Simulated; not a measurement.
# Screened interactions in CrF6 (R-3)

How strongly is the local Coulomb interaction screened in CrF6 (R-3)?

Calculated with an electronic-structure code; non-magnetic LDA, then constrained RPA, plane waves, PAW.

### 1. The structure

Symmetry: R-3, No. 148, trigonal system. The conventional cell has a = 4.805 Å, b = 4.805 Å, c = 13.108 Å, α = 90.00°, β = 90.00°, γ = 120.00°. Nearest to Cr lie 6 F at 1.74 Å. F has 1 Cr at 1.74 Å nearest. Farther neighbours and most contacts between anions are not listed.

The cell and positions are those that the Materials Project relaxed with its own functionals (PBE, PBE+U or r2SCAN), kept fixed. The program's search for lower electronic states was switched off, so nothing shows that the state found is the lowest. The default PAW set here is soft_2. Its files were made with PBE.

### 2. LDA bands and orbital weights

This step: DFT, LDA, plane waves, PAW.

input.yaml reads:

```yaml
crystal:
  lattice:
    - [-0.54342176, 2.55823634, -4.46604437]
    - [-4.46604437, 0.54342176, -2.55823634]
    - [-2.55823634, 4.46604437, -0.54342176]
  atoms:
    - { symbol: Cr, position: [0.0, 0.0, 0.0] }
    - { symbol: F, position: [0.36859872, 0.0818433, 0.77900413] }
    - { symbol: F, position: [0.0818433, 0.77900413, 0.36859872] }
    - { symbol: F, position: [0.22099587, 0.63140128, 0.9181567] }
    - { symbol: F, position: [0.9181567, 0.22099587, 0.63140128] }
    - { symbol: F, position: [0.63140128, 0.9181567, 0.22099587] }
    - { symbol: F, position: [0.77900413, 0.36859872, 0.0818433] }
kpoints:
  mp_grid: { grid: [6, 6, 6] }
  band_path:
    path:
      - [[0.0, 0.0, 0.0], [-0.5, -0.5, -0.5], [-0.5, -0.23385172, -0.76614828]]
      - [[-0.23385172, 0.23385172, -0.5], [0.0, 0.0, -0.5], [0.0, 0.0, 0.0], [0.0, 0.36692586, -0.36692586]]
      - [[-0.36692586, 0.0, -0.63307414], [-0.5, 0.0, -0.5], [0.0, 0.0, 0.0]]
    npoints: 10
hamiltonian:
  xc: lda
scf:
  occupations: { method: gaussian, width: 0.08 }
  n_extra_bands: 19
  max_iter: 150
  lower_state_search: "off"
output:
  eigenvalues: true
  fatbands: true
  write_density: true
  write_potential: true
  elf: true
  volumetric_format: npy
```

The run is started by

```bash
$ dft run input.yaml --threads 4 --pin off --max-ram 9216MiB --backend cpu --events-out ev --progress --plain --runs-dir out
```

Numbers of over 12 decimals in the logs are rounded to 6 here.

Output:

```text
scf.n_extra_bands = 19 over 28 filled bands (N_el = 56.0): the run solves 47 bands
Engine: dft, x86_64-unknown-linux-gnu
Pseudopotentials: kind: paw
Pseudopotential: Cr, paw, valence charge 14, recommended cutoff 420 eV (normal), Cr.paw
Pseudopotential: F, paw, valence charge 7, recommended cutoff 420 eV (normal), F.paw
Functional definition: SPW92
  exchange = slater_x
  correlation = pw_c
Crystal: 7 atoms, lattice volume = 87.355 Å³
Basis set: ecut = 420 eV, 1707 PW (Γ)
Bands: 47, of which v1, the nominal top of the filled ones, is band 28 counted from 1 (27 counted from 0)
Symmetry: 6 space group operations
Space group: R-3 (ITA 148), of the structure as read, at distance tolerance 4.4e-5 Å
k-points: 40 of 216
Non-local potential: Cr, projectors of the file, l = 0: 3, l = 1: 2, l = 2: 3, l = 3: 1
Non-local potential: F, projectors of the file, l = 0: 2, l = 1: 2, l = 2: 1
PAW form: soft (Blöchl's): semilocal exchange-correlation on the pseudo side does not see the compensation charge
PAW frozen core: Cr, regenerated for the run's functional, and the local potential with it (the file was generated under x = pbe(κ = 0.804, μ = 0.219515), c = pbe(β = 0.066725))
PAW frozen core: F, regenerated for the run's functional, and the local potential with it (the file was generated under x = pbe(κ = 0.804, μ = 0.219515), c = pbe(β = 0.066725))
PAW one-centre angular grid: Cr, 590 points (default); XC on 64 Gauss nodes
PAW one-centre angular grid: F, 110 points (default); XC on 64 Gauss nodes
Initial density: superposition of atomic densities (neutral atoms: chi_scale 0, normalization atom), corrected by the library's trained network
Initial wavefunctions: pseudopotential atomic-orbital guess
Functional: x = slater, c = lda
SCF iter   1: F=—  HF=-8082.789418 eV  |F-HF|=—  |Δ(HF+E_count)|=         —  Δρ=1.90e-2  dr2=2.06e-1  ethr=1.77e-3  ⟨swp⟩=5.5  Hψ=7923  notcnv=0  defer=221
preconditioner: auto → Resta (q_TF=auto, 2.533 Å⁻¹)  ε∞=2.8  [insulator: Δε(μ)=1.779 eV  Ē_g=20.697 eV  σ=0.080 eV  W_gap=1.00  n_scr=20 (ndim 8)  ℏωp=27.5 eV  f_vac=0.211  D(μ)=0.00/eV (n_scr^D=0)  ε∞_Penn≈2.8]
SCF iter   2: F=—  HF=-8082.747850 eV  |F-HF|=—  |Δ(HF+E_count)|=   4.16e-2  Δρ=1.58e-2  dr2=2.29e-1  ethr=3.68e-4  ⟨swp⟩=3.0  Hψ=3363  notcnv=0  defer=557
SCF iter   3: F=—  HF=-8082.746899 eV  |F-HF|=—  |Δ(HF+E_count)|=   9.52e-4  Δρ=1.53e-2  dr2=2.28e-1  ethr=3.68e-4  ⟨swp⟩=2.9  Hψ=2226  notcnv=0  defer=557
SCF iter   4: F=—  HF=-8082.725550 eV  |F-HF|=—  |Δ(HF+E_count)|=   2.13e-2  Δρ=2.85e-3  dr2=7.07e-3  ethr=3.68e-4  ⟨swp⟩=2.0  Hψ=1523  notcnv=0  defer=557
SCF iter   5: F=—  HF=-8082.724960 eV  |F-HF|=—  |Δ(HF+E_count)|=   5.90e-4  Δρ=9.82e-4  dr2=8.48e-4  ethr=1.26e-5  ⟨swp⟩=1.0  Hψ=2156  notcnv=0  defer=557
SCF iter   6: F=—  HF=-8082.724890 eV  |F-HF|=—  |Δ(HF+E_count)|=   7.01e-5  Δρ=1.25e-4  dr2=8.95e-6  ethr=1.51e-6  ⟨swp⟩=1.0  Hψ=1322  notcnv=0  defer=557
SCF iter   7: F=—  HF=-8082.724883 eV  |F-HF|=—  |Δ(HF+E_count)|=   6.74e-6  Δρ=5.07e-5  dr2=2.11e-6  ethr=1.60e-8  ⟨swp⟩=3.0  Hψ=2515  notcnv=0  defer=557
SCF iter   8: F=-8082.724883 eV  HF=-8082.724883 eV  |F-HF|=4.40e-8  |Δ(HF+E_count)|=   1.45e-7  Δρ=7.88e-6  dr2=6.33e-8  ethr=1.79e-10  ⟨swp⟩=8.3  Hψ=8467  notcnv=0
SCF 1 converged in 8 iterations: F = -8082.724883 eV  dr2 = 6.33e-8
  greatest PAW one-centre occupation: 1.001 electrons in one spin orbital (limit 2), on the Cr atom at site 0 (counted from 0), in its partial waves of l = 0
NSCF: frozen V_eff on 73 k-points
SCF converged after 8 iterations
Free energy (F): -8082.724883 eV
Harris-Foulkes:  -8082.724883 eV  (|F-HF|=4.40e-8)
Internal energy: -8082.724883 eV  (E = F + TS)
E sigma→0 (E₀):  -8082.724883 eV
Fermi energy:    0.141499 eV
--- Per-component energies (eV) ---
  E_band       = -757.107873
  E_kinetic    = 1554.425326
  E_local      = -6372.969909  (includes V_loc(G=0)·N_el)
  E_nonlocal   = 527.001921
  E_hartree    = 2466.068781
  E_xc         = -599.486464
  E_vxc        = -774.248617  (∫ρ·V_xc dr)
  E_paw        = -2253.613300  (= ΣΔE_a)
  E_vpaw       = -623.480822  (= ΣTr[D̂ρ^β])
  E_aug_tail   = 0.012339  (compensation charges beyond the density's cutoff)
  E_ewald      = -3405.208213
  E_core_change = 1.044635  (= ΣΔE_core)
  E_smearing   = -0.000000  (= −TS)
  E_closure    = 0.000000  (closes the sum)
  Σ components = -8082.724883   (vs F -8082.724883, Δ=0.00e0)
--- Band table (eV; the first three rows and the last of 40) ---
  k-point 0: bands = [... 24 lower, -1.0642, -1.0243, -0.9840, -0.9840, 1.0599, 1.2740, 1.2740, 4.5817, ... 15 higher]
  k-point 1: bands = [... 24 lower, -1.1520, -1.0696, -0.9518, -0.8693, 1.1251, 1.2441, 1.3161, 4.5491, ... 15 higher]
  k-point 2: bands = [... 24 lower, -1.1287, -0.9922, -0.9532, -0.8735, 1.1449, 1.2312, 1.4140, 4.4778, ... 15 higher]
  k-point 39: bands = [... 24 lower, -1.1269, -1.1269, -0.9315, -0.9315, 1.2305, 1.3602, 1.3602, 4.5089, ... 15 higher]
```

Run time: 2 s. Hardware: 4 threads of AMD EPYC 9R45, shared host; peak memory 0.55 GiB.

In the SCF lines HF is the Harris–Foulkes energy and dr2 the Hartree energy of the density residual, in eV; the loop may stop once dr2 is under the threshold and the program's other checks hold. Hψ counts applications of the Hamiltonian.

This step gave:

- filled bands: 28
- gap: 1.842 eV
- valence top at: F
- conduction bottom at: Γ
- least direct gap: 1.899 eV

The gap is indirect, with the least direct gap 0.06 eV higher.

The electronic bands at the labelled points (eV, zero at the Fermi level):

| point | band 25 | band 26 | band 27 | band 28 | band 29 | band 30 | band 31 | band 32 |
| --- | --- | --- | --- | --- | --- | --- | --- | --- |
| Γ | -1.21 | -1.17 | -1.13 | -1.13 | 0.92 | 1.13 | 1.13 | 4.44 |
| halfway | -1.24 | -1.24 | -1.06 | -1.06 | 1.02 | 1.18 | 1.18 | 4.40 |
| T | -1.27 | -1.27 | -1.07 | -1.07 | 1.09 | 1.22 | 1.22 | 4.37 |
| halfway | -1.42 | -1.16 | -1.05 | -1.05 | 1.14 | 1.17 | 1.26 | 4.31 |
| H2 | -1.63 | -1.08 | -1.05 | -0.95 | 1.11 | 1.16 | 1.29 | 4.28 |
| jump to H0 | -1.63 | -1.08 | -1.05 | -0.95 | 1.11 | 1.16 | 1.29 | 4.28 |
| halfway | -1.47 | -1.10 | -1.04 | -0.95 | 1.06 | 1.12 | 1.28 | 4.29 |
| L | -1.28 | -1.17 | -1.07 | -1.00 | 0.96 | 1.11 | 1.33 | 4.30 |
| halfway | -1.26 | -1.18 | -1.10 | -1.00 | 1.02 | 1.08 | 1.22 | 4.37 |
| Γ | -1.21 | -1.17 | -1.13 | -1.13 | 0.92 | 1.13 | 1.13 | 4.44 |
| halfway | -1.39 | -1.11 | -1.03 | -1.02 | 1.05 | 1.10 | 1.21 | 4.37 |
| S0 | -1.41 | -1.13 | -1.04 | -0.92 | 1.07 | 1.16 | 1.29 | 4.27 |
| jump to S2 | -1.41 | -1.13 | -1.04 | -0.92 | 1.07 | 1.16 | 1.29 | 4.27 |
| halfway | -1.38 | -1.17 | -1.06 | -0.92 | 1.01 | 1.16 | 1.34 | 4.25 |
| F | -1.35 | -1.21 | -1.07 | -0.92 | 0.98 | 1.17 | 1.36 | 4.24 |
| halfway | -1.33 | -1.16 | -1.10 | -0.98 | 1.01 | 1.16 | 1.21 | 4.34 |
| Γ | -1.21 | -1.17 | -1.13 | -1.13 | 0.92 | 1.13 | 1.13 | 4.44 |

Of the projections kept (Cr 3d, F 2p), the largest for each band there; the rest of the weight can lie on other orbitals:

| point | band 25 | band 26 | band 27 | band 28 | band 29 | band 30 | band 31 | band 32 |
| --- | --- | --- | --- | --- | --- | --- | --- | --- |
| Γ | F 2p 1.00 | F 2p 0.99 | F 2p 0.99 | F 2p 0.99 | Cr 3d 0.59 | Cr 3d 0.57 | Cr 3d 0.57 | Cr 3d 0.53 |
| T | F 2p 1.00 | F 2p 1.00 | F 2p 0.99 | F 2p 0.99 | Cr 3d 0.56 | Cr 3d 0.56 | Cr 3d 0.56 | Cr 3d 0.54 |
| H2 | F 2p 1.00 | F 2p 1.00 | F 2p 1.00 | F 2p 1.00 | Cr 3d 0.55 | Cr 3d 0.55 | Cr 3d 0.55 | Cr 3d 0.55 |
| H0 | F 2p 1.00 | F 2p 1.00 | F 2p 1.00 | F 2p 1.00 | Cr 3d 0.55 | Cr 3d 0.55 | Cr 3d 0.55 | Cr 3d 0.55 |
| L | F 2p 1.00 | F 2p 0.99 | F 2p 0.99 | F 2p 1.00 | Cr 3d 0.58 | Cr 3d 0.56 | Cr 3d 0.55 | Cr 3d 0.55 |
| Γ | F 2p 1.00 | F 2p 0.99 | F 2p 0.99 | F 2p 0.99 | Cr 3d 0.59 | Cr 3d 0.57 | Cr 3d 0.57 | Cr 3d 0.53 |

Valence density in the ac plane of the conventional cell at fractional y = 0.000, with atoms of Cr and F within 0.2 Å of it. It is the smooth field of the valence electrons, not physical close to the nuclei.

Ten steps, logarithmic in the rise over the least value, from '_' (0 e/Å³) to '@' (16 e/Å³), each cell a mean:
```
@@##--....____..--++++==**%%
----::..______::**%%@@##==--
......________..==####++::..
________________..::::..____
______..----::..____________
____..++##%%**--..__________
____::++##%%**--..__________
______::------......________
____________..--==++==::____
____________..++%%%%##--..__
____________..--**##++::____
______________....::..______
______..----::..____________
____::++##%%**::____________
____::++##%%**::..__________
______::----::......________
____________..--++++==..____
____________::++%%%%##--..__
____________..==**##++::____
______________....::..______
____..----::..______________
..::==##%%##--..______......
++==++##%%##--..____....--++
@@%%======--..____....::**@@
```
Columns run along a (4.8 Å), rows up along c (13.1 Å), edges of the conventional cell, whose origin can differ from the input's. Atoms in or near the plane, at fractional coordinates: Cr at (0.00, 0.00), F at (0.66, 0.26), F at (0.63, 0.59), F at (0.29, 0.08), F at (0.37, 0.41), F at (0.34, 0.74), F at (0.71, 0.92).

Electrostatic potential energy in the ac plane of the conventional cell at fractional y = 0.000, with atoms of Cr and F within 0.2 Å of it. With pseudopotentials it is smooth inside the atoms' cores, unlike the true potential.

Values in eV, 24 rows by 14 columns, each cell a mean:
```
-42 -37 -17   0   6   8   9   8   3 -11 -16 -14 -30 -41
-15  -8   0   5   8   9   9   7 -19 -40 -42 -31  -8 -13
  5   6   7   8   9   9   9   8  -5 -25 -28 -11   5   5
  9   9   9   9   9  10  10  10   9   8   7   8   9   9
 10  10   9   8   4   2   7   9   9  10  10  10  10  10
 10  10   8  -8 -32 -37 -22   5   8   9   9   9  10  10
 10   9   8  -9 -33 -38 -24   3   7   8   9   9   9  10
  9   9   9   7   2  -1   3   5   6   7   8   9   9   9
 10   9   9   8   8   6   5   3  -7 -11  -2   7   9   9
 10  10   9   9   8   8   7  -9 -37 -41 -30   0   9  10
 10  10  10   9   9   9   8   1 -19 -26 -13   6   9  10
 10  10  10  10  10   9   9   9   8   8   9   9  10  10
 10  10   9   8   4   3   7   9   9  10  10  10  10  10
 10  10   8 -11 -33 -35 -18   6   8   9   9   9  10  10
 10   9   7 -11 -34 -37 -20   5   7   8   9   9   9  10
  9   9   9   7   2   0   3   5   6   7   8   9   9   9
  9   9   9   8   8   6   5   2  -9 -11  -1   8   9   9
 10  10   9   9   8   8   6 -14 -38 -41 -28   2   9  10
 10  10  10   9   9   9   8  -1 -22 -26 -12   6   9  10
  9   9  10   9   9  10   9   9   8   8   9   9  10   9
  8   8   8   3   1   5   9  10  10  10   9   9   8   8
  2   3  -8 -33 -38 -27   2   9   9   9   8   7   5   3
-26 -18 -18 -36 -40 -28   2   9   9   8   6   1 -11 -24
-43 -40 -22  -6  -3   4   8   9   8   7   3 -10 -34 -42
```
Columns run along a (4.8 Å; values clipped at the 3rd and 97th percentile), rows up along c (13.1 Å), edges of the conventional cell, whose origin can differ from the input's. Atoms in or near the plane, at fractional coordinates: Cr at (0.00, 0.00), F at (0.66, 0.26), F at (0.63, 0.59), F at (0.29, 0.08), F at (0.37, 0.41), F at (0.34, 0.74), F at (0.71, 0.92).

### 3. Constrained RPA: Cr t2g, bands c1 to c3, 4×4×4 mesh, medium accuracy

Constrained RPA screens the interaction with every transition except those inside the target bands, which a later many-body model would treat itself.

This step: constrained RPA on LDA, plane waves, PAW.

input.yaml, the sections that differ from step 2:

```yaml
kpoints:
  mp_grid: { grid: [6, 6, 6] }
output:
  crpa:
    kmesh: [4, 4, 4]
    target_bands: [c1, c3]
    projections: [{ species: Cr, l: d, shell: 3, orbitals: [dxz, dyz, dxy] }]
  local_orbitals:
    kmesh: [8, 8, 8]
    orbitals: [{ species: Cr, l: d, shell: 3, orbitals: [dxz, dyz, dxy] }]
    window: { bands: [c1, c3] }
    seedname: lo
# crystal, hamiltonian, scf: as in step 2
```

Output:

```text
[...]
Crystal: 7 atoms, lattice volume = 87.355 Å³
Basis set: ecut = 420 eV, 1707 PW (Γ)
Bands: 47, of which v1, the nominal top of the filled ones, is band 28 counted from 1 (27 counted from 0)
Symmetry: 6 space group operations
[...]
k-points: 40 of 216
[...]
SCF iter   1: F=—  HF=-8082.789416 eV  |F-HF|=—  |Δ(HF+E_count)|=         —  Δρ=1.90e-2  dr2=2.06e-1  ethr=1.77e-3  ⟨swp⟩=5.5  Hψ=7923  notcnv=0  defer=221
[...]
SCF iter   8: F=-8082.724883 eV  HF=-8082.724883 eV  |F-HF|=4.38e-8  |Δ(HF+E_count)|=   1.45e-7  Δρ=7.87e-6  dr2=6.30e-8  ethr=1.79e-10  ⟨swp⟩=8.2  Hψ=8459  notcnv=0
SCF 1 converged in 8 iterations: F = -8082.724883 eV  dr2 = 6.30e-8
[...]
NSCF: frozen V_eff on 92 k-points
[...]
cRPA screening: q 1/64
cRPA screening: q 2/64
cRPA screening: q 8/64 (q-point 3)
cRPA screening: q 11/64 (q-point 6)
cRPA screening: q 17/64 (q-point 7)
cRPA screening: q 23/64 (q-point 8)
cRPA screening: q 29/64 (q-point 10)
cRPA screening: q 35/64 (q-point 11)
cRPA screening: q 38/64 (q-point 22)
cRPA screening: q 40/64 (q-point 23)
cRPA screening: q 46/64 (q-point 24)
cRPA screening: q 52/64 (q-point 27)
cRPA screening: q 58/64 (q-point 28)
cRPA screening: q 64/64 (q-point 43)
SCF converged after 8 iterations
Free energy (F): -8082.724883 eV
[...]
Internal energy: -8082.724883 eV  (E = F + TS)
E sigma→0 (E₀):  -8082.724883 eV
Fermi energy:    0.141499 eV
[...]
--- Band table (eV; the first three rows and the last of 40) ---
  k-point 0: bands = [... 24 lower, -1.0642, -1.0243, -0.9840, -0.9840, 1.0599, 1.2740, 1.2740, 4.5817, ... 15 higher]
  k-point 1: bands = [... 24 lower, -1.1520, -1.0696, -0.9518, -0.8693, 1.1251, 1.2441, 1.3161, 4.5491, ... 15 higher]
  k-point 2: bands = [... 24 lower, -1.1287, -0.9922, -0.9532, -0.8735, 1.1449, 1.2312, 1.4140, 4.4778, ... 15 higher]
  k-point 39: bands = [... 24 lower, -1.1269, -1.1269, -0.9315, -0.9315, 1.2305, 1.3602, 1.3602, 4.5089, ... 15 higher]
--- cRPA (band scheme, projected local orbitals): target bands 29..31 (1-based), 3 Wannier function(s), 4×4×4 mesh, 62 bands' worth read of 67 solved, ecut_chi 136.0 eV, v(q+G=0) probe_charge, pair densities all_electron ---
  χ-basis size per q: N_G = 310..323
  window electrons = 0.0000, filled by tetrahedron_uncorrected; constrained ε̄⁻¹(q = 0, 0) head = 0.310591; min gauge Gram eig = 0.5430
  Kanamori averages over each shell's own Wannier functions (sites counted from 0, functions from 1):
    Site 0, 3D, 3 of 5 d orbitals (Wannier functions 1, 2, 3; wannier90's mr 2, 3, 5):
      screened: U = 4.4092 eV, U' = 3.6052 eV, J = 0.3273 eV
      screened, to within: U = 1.4e-2 eV, U' = 1.4e-2 eV, J = 4.7e-4 eV
      bare: V = 15.7946 eV, V' = 14.5203 eV, J = 0.4791 eV
  Hermiticity witness max|P − P†| over intra, direct and exchange elements: 1.07e-14 eV (screened), 2.36e-24 eV (bare)
  Reality witness max|Im| over intra, direct and exchange elements: 2.22e-11 eV (screened), 2.94e-19 eV (bare)
```

Run time: 48 s. Hardware: 4 threads; peak memory 0.76 GiB; 3 min of CPU time.

Numbers from this step:

| Item | Value |
| --- | --- |
| U | 4.409 eV |
| U prime (inter-orbital) | 3.605 eV |
| J | 0.3273 eV |
| bare V | 15.79 eV |
| bare J | 0.4791 eV |
| stated bound on U | 0.01362 eV |
| U over bare V | 0.2792 |
| electrons in the window | 0 |
| head of the constrained inverse dielectric matrix | 0.3106 |
| least eigenvalue of the projection's overlap | 0.5430 |
| target functions | 3 |
| bands in the sums | 62 |
| r.m.s. miss of the model bands | 8.30e-5 eV |
| width of the target bands | 0.4371 eV |
| weight of the projected orbitals in the window | 0.5614 |

On the Cr t2g shell, screening brings the on-site interaction from 15.8 eV down to U = 4.41 eV.

Kanamori averages over each shell's functions. Crpa shells, by row:

| site | element | shell | orbitals | U (eV) | U' (eV) | J (eV) | bare V (eV) | bare V' (eV) | bare J (eV) | bound on U (eV) |
| --- | --- | --- | --- | --- | --- | --- | --- | --- | --- | --- |
| 1 | Cr | 3D | 3 | 4.409 | 3.605 | 0.3273 | 15.79 | 14.52 | 0.4791 | 0.01362 |

Density-density elements U_iijj, eV. U matrix, by row:

| orbital | Cr1 dxz | Cr1 dyz | Cr1 dxy |
| --- | --- | --- | --- |
| Cr1 dxz | 4.409 | 3.605 | 3.605 |
| Cr1 dyz | 3.605 | 4.409 | 3.605 |
| Cr1 dxy | 3.605 | 3.605 | 4.409 |

Exchange elements U_ijji, eV. J matrix, by row:

```
orbital  Cr1 dxz  Cr1 dyz  Cr1 dxy
Cr1 dxz        -    0.327    0.327
Cr1 dyz    0.327        -    0.327
Cr1 dxy    0.327    0.327        -
```

Projected local orbitals of the target window. Electronic bands along the path, in eV, zero at the Fermi level; # counts the bands kept:

```
     point    #1    #2    #3
         Γ  0.92  1.13  1.13
   halfway  1.02  1.18  1.18
         T  1.09  1.22  1.22
   halfway  1.14  1.17  1.26
        H2  1.11  1.16  1.29
jump to H0  1.11  1.16  1.29
   halfway  1.06  1.12  1.28
         L  0.96  1.11  1.33
   halfway  1.02  1.08  1.22
         Γ  0.92  1.13  1.13
   halfway  1.05  1.10  1.21
        S0  1.07  1.16  1.29
jump to S2  1.07  1.16  1.29
   halfway  1.01  1.16  1.34
         F  0.98  1.17  1.36
   halfway  1.01  1.16  1.21
         Γ  0.92  1.13  1.13
```

The same for Kohn-Sham, solved directly:

```csv
point,#1,#2,#3
Γ,0.92,1.13,1.13
T,1.09,1.22,1.22
H2,1.11,1.16,1.29
H0,1.11,1.16,1.29
L,0.96,1.11,1.33
Γ,0.92,1.13,1.13
S0,1.07,1.16,1.29
S2,1.07,1.16,1.29
F,0.98,1.17,1.36
Γ,0.92,1.13,1.13
```

The first set of electronic bands as a text plot (rows in eV; labels by their first letter):

```
    1.3 |                                            ****
    1.3 |                      **                   *    *
    1.3 |                    **  *
    1.3 |             ***                          *      *
    1.3 |            *   ****     *
    1.3 |           *              *              *        *
    1.2 |          *
    1.2 |      ****                          *****          *
    1.2 |    **   **                *       *   **
    1.2 |           *                          *  *          *
    1.2 |   *        *****           *     *        ********* *
    1.1 | **        *     *           *  **        *         * *
    1.1 |*         * **    **         ****    *               ***
    1.1 |         *    ****  *****   *    **
    1.1 |       **         *      * *       **
    1.1 |      *                   *              **
    1.1 |     *             *                *****
    1.0 |    *                              *       *
    1.0 |                          *                        *
    1.0 |   *                *    * *      *         *    ** *
    1.0 |                     *  *   *                ****    *
    1.0 |  *                   **         *
    0.9 | *                           *                        *
    0.9 |*                             ***                      *
         Γ       T     H|H     L        Γ         S|S  F        Γ
```

Onsite levels, by row:

| orbital | level less Fermi level (eV) |
| --- | --- |
| Cr1 dxz | 1.154 |
| Cr1 dyz | 1.154 |
| Cr1 dxy | 1.154 |

Largest distinct elements between sites. Hoppings, by row:

```
   from       to     cell  distance (Å)   t (eV)
Cr1 dxz  Cr1 dyz   1 0 -1         4.805   0.0379
Cr1 dyz  Cr1 dyz    1 0 0         5.175  -0.0373
Cr1 dxy  Cr1 dxz    0 1 0         5.175   0.0127
Cr1 dyz  Cr1 dyz   0 1 -1         4.805  -0.0077
Cr1 dyz  Cr1 dyz   0 0 -1         5.175   0.0066
Cr1 dxz  Cr1 dxy   0 1 -1         4.805  -0.0065
Cr1 dyz  Cr1 dxy   0 -1 0         5.175   0.0049
Cr1 dyz  Cr1 dyz   -1 0 1         4.805  -0.0047
Cr1 dyz  Cr1 dyz    2 0 0         10.35  -0.0023
Cr1 dxy  Cr1 dxz    0 0 1         5.175   0.0017
Cr1 dyz  Cr1 dyz  -1 -1 2         8.322  -0.0017
Cr1 dyz  Cr1 dyz   0 -2 2          9.61  -0.0014
```

(Continued in part 2 of 3.)

[Paths, hosts, dates, memory and timing lines, banners, echoed tables and standing remarks are left out of the program output.]

[Logs are printed without paths, hosts, clocks, repeated set-up lines and the standing remarks that a program may print on its own settings, such as how far it seeks lower states.]

[Runs of the session that timed out or met a known fault of the program may be left out.]

[Hosts, paths, dates, database ids (printed as entryN), source tags and the programs' standing remarks are cut or masked in the printed files.]
